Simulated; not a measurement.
# What NaNF6 (built on the sites of a database entry of NaSbF6) distorts into, part 2 of 3

Which phase does NaNF6 (built on the sites of a database entry of NaSbF6) fall into along its unstable mode, and how much energy does it gain?

DFT PBEsol, scalar-relativistic, plane waves, PAW.

So far, highest frequency on the path or at a solved wavevector (cm⁻¹): step 2 (the dispersion) 784. Also lowest frequency on the path (cm⁻¹): step 2 -69.9.

The structure was built from a prototype and need not be the compound's stable phase.

## 6. Relaxing from the distorted cell

Starting from the lowest point found, all atoms and the cell are let go, so that strain and other modes of the same symmetry can join in.

File input.yaml:

```yaml
crystal:
  lattice:
    - [0.0, 3.8883187031, 3.8883187031]
    - [3.8883187031, 0.0, 3.8883187031]
    - [3.8883187031, 3.8883187031, 0.0]
  atoms:
    - { symbol: Na, position: [0.5, 0.5, 0.5] }
    - { symbol: "N", position: [0.0, 0.0, 0.0] }
    - { symbol: F, position: [0.7601290886, 0.1998630047, 0.1998630047] }
    - { symbol: F, position: [0.1998630047, 0.840144902, 0.1998630047] }
    - { symbol: F, position: [0.2398709114, 0.8001369953, 0.8001369953] }
    - { symbol: F, position: [0.8001369953, 0.159855098, 0.8001369953] }
    - { symbol: F, position: [0.159855098, 0.2398709114, 0.8001369953] }
    - { symbol: F, position: [0.840144902, 0.7601290886, 0.1998630047] }
kpoints:
  mp_grid: { grid: [6, 6, 6] }
hamiltonian:
  xc: pbesol
scf:
  occupations: { method: fixed }
output:
  forces: true
  stress: true
  eigenvalues: true
relax:
  adjacent_minimum: "off"
  f_tol: 0.002
  max_steps: 120
  cell: { stress_tol: 0.03 }
```

Started as:

```sh
dft run input.yaml --threads 8 --pin off --max-ram 14336MiB --backend cpu --events-out ev --progress --plain --runs-dir out
```

Numbers of over 12 decimals in the logs are rounded to 6 here.

The program printed:

```text
[...]
Crystal: 8 atoms, lattice volume = 117.575 Å³
Basis set: ecut = 420 eV, 2277 PW (Γ), exchange–correlation on 80×80×80 points (8 copies of the dense FFT grid, shifted against one another)
Bands: 36, of which v1, the nominal top of the filled ones, is band 28 counted from 1 (27 counted from 0)
Symmetry: 6 space group operations
[...]
k-points: 40 of 216
[...]
SCF iter   1: F=—  HF=-6645.630513 eV  |F-HF|=—  |Δ(HF+E_count)|=         —  Δρ=8.98e-3  dr2=3.76e-2  ethr=1.77e-3  ⟨swp⟩=4.0  Hψ=5264  notcnv=0  defer=161
[...]
SCF iter   7: F=-6645.620687 eV  HF=-6645.620687 eV  |F-HF|=4.51e-8  |Δ(HF+E_count)|=   1.01e-6  Δρ=6.78e-6  dr2=4.95e-8  ethr=1.79e-10  ⟨swp⟩=8.2  Hψ=7461  notcnv=0
SCF 1 converged in 7 iterations: F = -6645.620687 eV  dr2 = 4.95e-8
[...]
relax step   1: F+E_penalty+E_count = -6645.62068685 eV  Δ(F+E_penalty+E_count) = +0.000e0 eV  max|allowed force component| = 3.375e-1 eV/Å  Δτ_max = 0.0000 Å  P = -1.577 GPa  Ω = 117.575 Å³  (7 SCF iters, dr2 threshold 1.00e-7 eV, accepted)
Crystal: 8 atoms, lattice volume = 116.404 Å³
Basis set: ecut = 420 eV, 2241 PW (Γ), exchange–correlation on 80×80×80 points (8 copies of the dense FFT grid, shifted against one another)
[...]
iter 1 solved again at ethr=3.18e-5 eV; its pass at ethr=3.10e-3 eV (dr2=1.78e-2 eV) is discarded
[...]
SCF iter   6: F=-6645.652311 eV  HF=-6645.652311 eV  |F-HF|=3.68e-8  |Δ(HF+E_count)|=   2.75e-7  Δρ=1.25e-5  dr2=3.03e-7  ethr=1.43e-9  ⟨swp⟩=9.9  Hψ=6325  notcnv=0
SCF 2 converged in 6 iterations: F = -6645.652311 eV  dr2 = 3.03e-7
relax step   2: F+E_penalty+E_count = -6645.65231117 eV  Δ(F+E_penalty+E_count) = -3.162e-2 eV  max|allowed force component| = 1.894e-1 eV/Å  Δτ_max = 0.0270 Å  P = -0.837 GPa  Ω = 116.404 Å³  energy of the carried Pulay correction = +5.774e-3 eV  (6 SCF iters, dr2 threshold 8.00e-7 eV, accepted)
Crystal: 8 atoms, lattice volume = 113.577 Å³
Basis set: ecut = 420 eV, 2229 PW (Γ), exchange–correlation on 80×80×80 points (8 copies of the dense FFT grid, shifted against one another)
[...]
SCF iter   7: F=-6645.712912 eV  HF=-6645.712912 eV  |F-HF|=9.40e-8  |Δ(HF+E_count)|=   6.04e-7  Δρ=9.54e-6  dr2=2.24e-7  ethr=1.43e-9  ⟨swp⟩=8.8  Hψ=6699  notcnv=0
SCF 3 converged in 7 iterations: F = -6645.712912 eV  dr2 = 2.24e-7
relax step   3: F+E_penalty+E_count = -6645.71291250 eV  Δ(F+E_penalty+E_count) = -6.060e-2 eV  max|allowed force component| = 9.853e-2 eV/Å  Δτ_max = 0.0932 Å  P = +0.226 GPa  Ω = 113.577 Å³  energy of the carried Pulay correction = +1.995e-2 eV  (7 SCF iters, dr2 threshold 8.00e-7 eV, accepted)
[... from here on, the SCF cycles and remarks between the steps are left out ...]
relax step   4: F+E_penalty+E_count = -6645.82702922 eV  Δ(F+E_penalty+E_count) = -1.141e-1 eV  max|allowed force component| = 1.862e-1 eV/Å  Δτ_max = 0.1982 Å  P = -0.742 GPa  Ω = 109.175 Å³  energy of the carried Pulay correction = +4.273e-2 eV  (7 SCF iters, dr2 threshold 6.07e-7 eV, accepted)
relax step   5: F+E_penalty+E_count = -6645.83818881 eV  Δ(F+E_penalty+E_count) = -1.116e-2 eV  max|allowed force component| = 1.776e-1 eV/Å  Δτ_max = 0.0154 Å  P = -0.682 GPa  Ω = 108.609 Å³  energy of the carried Pulay correction = +4.572e-2 eV  (6 SCF iters, dr2 threshold 8.00e-7 eV, accepted)
relax step   6: F+E_penalty+E_count = -6645.93765739 eV  Δ(F+E_penalty+E_count) = -9.947e-2 eV  max|allowed force component| = 2.793e-1 eV/Å  Δτ_max = 0.1944 Å  P = -1.241 GPa  Ω = 102.400 Å³  energy of the carried Pulay correction = +7.957e-2 eV  (7 SCF iters, dr2 threshold 8.00e-7 eV, accepted)
relax step   7: F+E_penalty+E_count = -6645.98266727 eV  Δ(F+E_penalty+E_count) = -4.501e-2 eV  max|allowed force component| = 7.042e-2 eV/Å  Δτ_max = 0.0873 Å  P = -0.371 GPa  Ω = 100.601 Å³  energy of the carried Pulay correction = +8.974e-2 eV  (7 SCF iters, dr2 threshold 8.00e-7 eV, accepted)
relax step   8: F+E_penalty+E_count = -6646.00343085 eV  Δ(F+E_penalty+E_count) = -2.076e-2 eV  max|allowed force component| = 9.872e-3 eV/Å  Δτ_max = 0.0859 Å  P = +0.027 GPa  Ω = 98.592 Å³  energy of the carried Pulay correction = +1.013e-1 eV  (7 SCF iters, dr2 threshold 6.21e-7 eV, accepted)
relax step   9: F+E_penalty+E_count = -6646.00532848 eV  Δ(F+E_penalty+E_count) = -1.898e-3 eV  max|allowed force component| = 6.073e-3 eV/Å  Δτ_max = 0.0101 Å  P = -0.022 GPa  Ω = 98.488 Å³  energy of the carried Pulay correction = +1.019e-1 eV  (6 SCF iters, dr2 threshold 1.74e-7 eV, accepted)
relax step  10: F+E_penalty+E_count = -6646.00871908 eV  Δ(F+E_penalty+E_count) = -3.391e-3 eV  max|allowed force component| = 2.126e-3 eV/Å  Δτ_max = 0.0152 Å  P = -0.047 GPa  Ω = 98.056 Å³  energy of the carried Pulay correction = +1.044e-1 eV  (7 SCF iters, dr2 threshold 3.65e-8 eV, accepted)
relax step  11: F+E_penalty+E_count = -6646.01084259 eV  Δ(F+E_penalty+E_count) = -2.124e-3 eV  max|allowed force component| = 3.092e-3 eV/Å  Δτ_max = 0.0062 Å  P = -0.004 GPa  Ω = 97.706 Å³  energy of the carried Pulay correction = +1.065e-1 eV  (7 SCF iters, dr2 threshold 9.69e-9 eV, accepted)
relax step  12: F+E_penalty+E_count = -6646.01090577 eV  Δ(F+E_penalty+E_count) = -6.318e-5 eV  max|allowed force component| = 5.185e-4 eV/Å  Δτ_max = 0.0008 Å  P = -0.001 GPa  Ω = 97.696 Å³  energy of the carried Pulay correction = +1.065e-1 eV  (6 SCF iters, dr2 threshold 5.98e-10 eV, accepted)
relax step  13: F+E_penalty+E_count = -6645.97399378 eV  Δ(F+E_penalty+E_count) = +3.691e-2 eV  max|allowed force component| = 1.943e-3 eV/Å  Δτ_max = 0.0000 Å  P = -0.836 GPa  Ω = 97.696 Å³  stress off target by 8.90e-1 GPa  SCF on the basis re-selected at this cell (its energy is not comparable with the rows above)  (7 SCF iters)
relax step  14: F+E_penalty+E_count = -6646.00066442 eV  Δ(F+E_penalty+E_count) = -2.667e-2 eV  max|allowed force component| = 3.202e-3 eV/Å  Δτ_max = 0.0270 Å  P = -0.151 GPa  Ω = 94.682 Å³  energy of the carried Pulay correction = +1.701e-2 eV  (7 SCF iters, dr2 threshold 8.00e-7 eV, accepted)
relax step  15: F+E_penalty+E_count = -6646.00322103 eV  Δ(F+E_penalty+E_count) = -2.557e-3 eV  max|allowed force component| = 5.652e-4 eV/Å  Δτ_max = 0.0067 Å  P = -0.041 GPa  Ω = 94.267 Å³  energy of the carried Pulay correction = +1.927e-2 eV  (6 SCF iters, dr2 threshold 7.09e-8 eV, accepted)
relax step  16: F+E_penalty+E_count = -6646.00437525 eV  Δ(F+E_penalty+E_count) = -1.154e-3 eV  max|allowed force component| = 4.867e-4 eV/Å  Δτ_max = 0.0030 Å  P = -0.005 GPa  Ω = 94.059 Å³  energy of the carried Pulay correction = +2.039e-2 eV  (7 SCF iters, dr2 threshold 6.81e-9 eV, accepted)
relax step  17: F+E_penalty+E_count = -6645.98746562 eV  Δ(F+E_penalty+E_count) = +1.691e-2 eV  max|allowed force component| = 1.301e-3 eV/Å  Δτ_max = 0.0000 Å  P = -0.272 GPa  Ω = 94.059 Å³  stress off target by 3.02e-1 GPa  SCF on the basis re-selected at this cell (its energy is not comparable with the rows above)  (7 SCF iters)
relax step  18: F+E_penalty+E_count = -6645.99486008 eV  Δ(F+E_penalty+E_count) = -7.394e-3 eV  max|allowed force component| = 6.375e-3 eV/Å  Δτ_max = 0.0095 Å  P = +0.044 GPa  Ω = 92.956 Å³  energy of the carried Pulay correction = +6.427e-3 eV  (7 SCF iters, dr2 threshold 2.28e-7 eV, accepted)
relax step  19: F+E_penalty+E_count = -6645.99479190 eV  Δ(F+E_penalty+E_count) = +6.819e-5 eV  max|allowed force component| = 2.349e-3 eV/Å  Δτ_max = 0.0009 Å  P = -0.012 GPa  Ω = 92.970 Å³  energy of the carried Pulay correction = +6.350e-3 eV  (5 SCF iters, dr2 threshold 5.44e-9 eV, accepted)
relax step  20: F+E_penalty+E_count = -6645.99476230 eV  Δ(F+E_penalty+E_count) = +2.960e-5 eV  max|allowed force component| = 4.894e-5 eV/Å  Δτ_max = 0.0002 Å  P = +0.000 GPa  Ω = 92.975 Å³  energy of the carried Pulay correction = +6.319e-3 eV  (6 SCF iters, dr2 threshold 3.45e-10 eV, accepted)
relax step  21: F+E_penalty+E_count = -6645.98900216 eV  Δ(F+E_penalty+E_count) = +5.760e-3 eV  max|allowed force component| = 3.365e-4 eV/Å  Δτ_max = 0.0000 Å  P = -0.058 GPa  Ω = 92.975 Å³  stress off target by 7.33e-2 GPa  SCF on the basis re-selected at this cell (its energy is not comparable with the rows above)  (6 SCF iters)
relax step  22: F+E_penalty+E_count = -6645.99031769 eV  Δ(F+E_penalty+E_count) = -1.316e-3 eV  max|allowed force component| = 2.207e-4 eV/Å  Δτ_max = 0.0018 Å  P = -0.006 GPa  Ω = 92.764 Å³  energy of the carried Pulay correction = +1.260e-3 eV  (6 SCF iters, dr2 threshold 1.34e-8 eV, accepted)
[...]
SCF iter   6: F=-6645.989068 eV  HF=-6645.989068 eV  |F-HF|=1.82e-12  |Δ(HF+E_count)|=  1.26e-10  Δρ=5.39e-8  dr2=2.98e-12  ethr=1.00e-12  ⟨swp⟩=9.9  Hψ=8026  notcnv=0
SCF 23 converged in 6 iterations: F = -6645.989068 eV  dr2 = 2.98e-12
relax step  23: F+E_penalty+E_count = -6645.98906794 eV  Δ(F+E_penalty+E_count) = +1.250e-3 eV  max|allowed force component| = 1.854e-4 eV/Å  Δτ_max = 0.0000 Å  P = -0.013 GPa  Ω = 92.764 Å³  stress off target by 2.03e-2 GPa  SCF on the basis re-selected at this cell (its energy is not comparable with the rows above)  (6 SCF iters)
[...]
SCF converged after 6 iterations
Free energy (F): -6645.989068 eV
[...]
Internal energy: -6645.989068 eV  (E = F + TS)
E sigma→0 (E₀):  -6645.989068 eV
Fermi energy:    -0.078742 eV
[...]
--- Forces (eV/Å), atoms counted from 1 ---
  atom   1  Na     0.00000000     0.00000000     0.00000000
  atom   2  N      0.00000000     0.00000000     0.00000000
  atom   3  F     -0.00004778    -0.00018543    -0.00014061
  atom   4  F      0.00014061    -0.00004778     0.00018543
  atom   5  F      0.00004778     0.00018543     0.00014061
  atom   6  F     -0.00014061     0.00004778    -0.00018543
  atom   7  F      0.00018543    -0.00014061    -0.00004778
  atom   8  F     -0.00018543     0.00014061     0.00004778
  max |Σ_I F_I| component: 1.17e-18 eV/Å
--- Stress (GPa, compression-positive) ---
       -0.012862       0.007444      -0.007444
        0.007444      -0.012862      -0.007444
       -0.007444      -0.007444      -0.012862
  P = ⅓ Tr σ = -0.0129 GPa (-0.129 kbar)
--- Band table (eV; the first three rows and the last of 40) ---
  k-point 0: bands = [... 24 lower, -0.8585, -0.3955, -0.2480, -0.2480, 2.0209, 5.5534, 5.7925, 5.7925, ... 4 higher]
  k-point 1: bands = [... 24 lower, -0.9206, -0.3728, -0.1963, -0.1963, 2.1304, 5.5409, 5.7763, 5.7763, ... 4 higher]
  k-point 2: bands = [... 24 lower, -0.9776, -0.3462, -0.1122, -0.1122, 2.2949, 5.5376, 5.7469, 5.7469, ... 4 higher]
  k-point 39: bands = [... 24 lower, -1.1420, -0.3193, -0.2665, -0.1519, 2.5203, 5.7159, 5.7322, 5.8385, ... 4 higher]
--- Relaxed structure (19 steps of the walk, 19 accepted, 4 SCFs on fresh bases) ---
  F+E_penalty+E_count = -6645.98906794 eV   max|allowed force component| = 1.854e-4 eV/Å   (the final SCF, on the basis selected at the relaxed cell)
  cell:  # Å, volume = 92.7641 Å³
    - [5.551115123125783e-17, 3.481118, 3.481118]
    - [3.481118, 1.3877787807814457e-17, 3.481118]
    - [3.712022, 3.712022, -0.230904]
  atoms:
    - { symbol: Na, position: [0.500000, 0.500000, 0.500000] }
    - { symbol: N, position: [9.293071964769738e-19, -1.5841354741632807e-18, 1.757972122730704e-18] }
    - { symbol: F, position: [0.647524, 0.154209, 0.203511] }
    - { symbol: F, position: [0.154209, 0.994756, 0.203511] }
    - { symbol: F, position: [0.352476, 0.845791, 0.796489] }
    - { symbol: F, position: [0.845791, 0.00524429, 0.796489] }
    - { symbol: F, position: [0.00524429, 0.352476, 0.796489] }
    - { symbol: F, position: [0.994756, 0.647524, 0.203511] }
```

Elapsed: 29 s, on 8 threads of Arm Neoverse V2, shared host; peak memory 0.59 GiB.

The steps of the relaxation (22 of 23):

```csv
step,energy less that of the first step (eV),largest force component (eV/Å),pressure (GPa),volume (Å³)
1,0.0000,0.3375,-1.58,117.58
2,-0.0316,0.1894,-0.84,116.40
3,-0.0922,0.0985,0.23,113.58
4,-0.2063,0.1862,-0.74,109.18
5,-0.2175,0.1776,-0.68,108.61
6,-0.3170,0.2793,-1.24,102.40
7,-0.3620,0.0704,-0.37,100.60
8,-0.3827,0.0099,0.03,98.59
9,-0.3846,0.0061,-0.02,98.49
10,-0.3880,0.0021,-0.05,98.06
11,-0.3902,0.0031,0.00,97.71
13*,-0.3533,0.0019,-0.84,97.70
14,-0.3800,0.0032,-0.15,94.68
15,-0.3825,0.0006,-0.04,94.27
16,-0.3837,0.0005,0.00,94.06
17*,-0.3668,0.0013,-0.27,94.06
18,-0.3742,0.0064,0.04,92.96
19,-0.3741,0.0023,-0.01,92.97
20,-0.3741,0.0000,0.00,92.97
21*,-0.3683,0.0003,-0.06,92.97
22,-0.3696,0.0002,-0.01,92.76
23*,-0.3684,0.0002,-0.01,92.76
```

Relaxation steps marked * repeat the geometry before them on a plane-wave basis chosen anew for their cell, so energy and pressure can jump there. Other such steps can lie between the rows shown.

Forces are held to the 6 operations that the run works with; a distortion that breaks them can't arise in this run.

```csv
"conventional cell, symmetrised",before,after,change
a (Å),5.499,4.923,-10.5 %
b (Å),5.499,4.923,-10.5 %
c (Å),13.470,13.259,-1.6 %
volume (Å³/atom),14.70,11.60,-21.1 %
```

The atoms that moved most (Å, as changes of fractional coordinates times the final cell):

```csv
atom,dx,dy,dz,length
F4,0.552,-0.145,0.378,0.685
F7,0.378,-0.552,-0.145,0.685
F3,-0.145,-0.378,-0.552,0.685
F5,0.145,0.378,0.552,0.685
F8,-0.378,0.552,0.145,0.685
F6,-0.552,0.145,-0.378,0.685
```

Final coordinates:

```
Na N F
1.0
     0.00000    3.48112    3.48112
     3.48112    0.00000    3.48112
     3.71202    3.71202   -0.23090
Na N F
1 1 6
Cartesian
  3.5966 3.5966 3.3657
  0.0000 0.0000 0.0000
  1.2923 3.0095 2.7439
  4.2183 1.2923 3.9527
  5.9009 4.1836 3.9874
  2.9748 5.9009 2.7786
  4.1836 2.9748 1.0614
  3.0095 4.2183 5.6700
```

Numbers from this step:

```yaml
pressure: -0.01286 GPa
gap_on_the_k_mesh: 2.100 eV
volume_per_atom: 11.60 Å³
```

The distorted start has space group R-3; the relaxation ends in R-3.

## 7. The new phase in its own primitive cell

The relaxed structure is symmetrised, reduced to its primitive cell and relaxed tightly, as its phonons need.

File input.yaml:

```yaml
crystal:
  lattice:
    - [2.4615223366, 1.4211605836, 4.4195864975]
    - [-2.4615223366, 1.4211605836, 4.4195864975]
    - [0.0, -2.8423211673, 4.4195864975]
  atoms:
    - { symbol: Na, position: [0.5, 0.5, 0.5] }
    - { symbol: "N", position: [0.0, 0.0, 0.0] }
    - { symbol: F, position: [0.3524763494, 0.8457908373, 0.005244286] }
    - { symbol: F, position: [0.8457908373, 0.005244286, 0.3524763494] }
    - { symbol: F, position: [0.6475236506, 0.1542091627, 0.994755714] }
    - { symbol: F, position: [0.1542091627, 0.994755714, 0.6475236506] }
    - { symbol: F, position: [0.994755714, 0.6475236506, 0.1542091627] }
    - { symbol: F, position: [0.005244286, 0.3524763494, 0.8457908373] }
kpoints:
  mp_grid: { grid: [6, 6, 6] }
hamiltonian:
  xc: pbesol
scf:
  occupations: { method: fixed }
output:
  forces: true
  stress: true
  eigenvalues: true
relax:
  adjacent_minimum: "off"
  f_tol: 0.001
  max_steps: 60
  cell: { stress_tol: 0.01 }
```

The program printed:

```text
[...]
Crystal: 8 atoms, lattice volume = 92.764 Å³
Basis set: ecut = 420 eV, 1821 PW (Γ), exchange–correlation on 72×72×72 points (8 copies of the dense FFT grid, shifted against one another)
Bands: 36, of which v1, the nominal top of the filled ones, is band 28 counted from 1 (27 counted from 0)
Symmetry: 6 space group operations
[...]
k-points: 40 of 216
[...]
- [0, -2.840997, 4.420748]
  atoms:
    - { symbol: Na, position: [0.500000, 0.500000, 0.5] }
    - { symbol: N, position: [0, 0, 0] }
    - { symbol: F, position: [0.352622, 0.845750, 0.00508691] }
    - { symbol: F, position: [0.845750, 0.00508691, 0.352622] }
    - { symbol: F, position: [0.647378, 0.154250, 0.994913] }
    - { symbol: F, position: [0.154250, 0.994913, 0.647378] }
    - { symbol: F, position: [0.994913, 0.647378, 0.154250] }
    - { symbol: F, position: [0.00508691, 0.352622, 0.845750] }
[key lines of the parts left out:]
SCF converged after 5 iterations
Free energy (F): -6645.989179 eV
Fermi energy:    -0.072917 eV
P = ⅓ Tr σ = -0.0025 GPa (-0.025 kbar)
```

Wall time 5.4 s (8 threads); peak memory 0.53 GiB.

Little changed from the start: no atom moved by 0.005 Å and no cell edge by 0.1 %.

This step gave:

```yaml
pressure: -0.002490 GPa
gap_on_the_k_mesh: 2.099 eV
volume_per_atom: 11.59 Å³
direct_gap_on_mesh: 2.268 eV
```

The largest force component left is 0.13 meV/Å and the pressure is -0.002 GPa, within the tolerances set. The cell now holds 11.59 Å³/atom.

(Part 2 of 3 ends here.)

[Logs are printed without paths, hosts, clocks, repeated set-up lines and the standing remarks that a program may print on its own settings, such as how far it seeks lower states.]

[Hosts, paths, dates, database ids (printed as entryN), source tags and the programs' standing remarks are cut or masked in the printed files.]
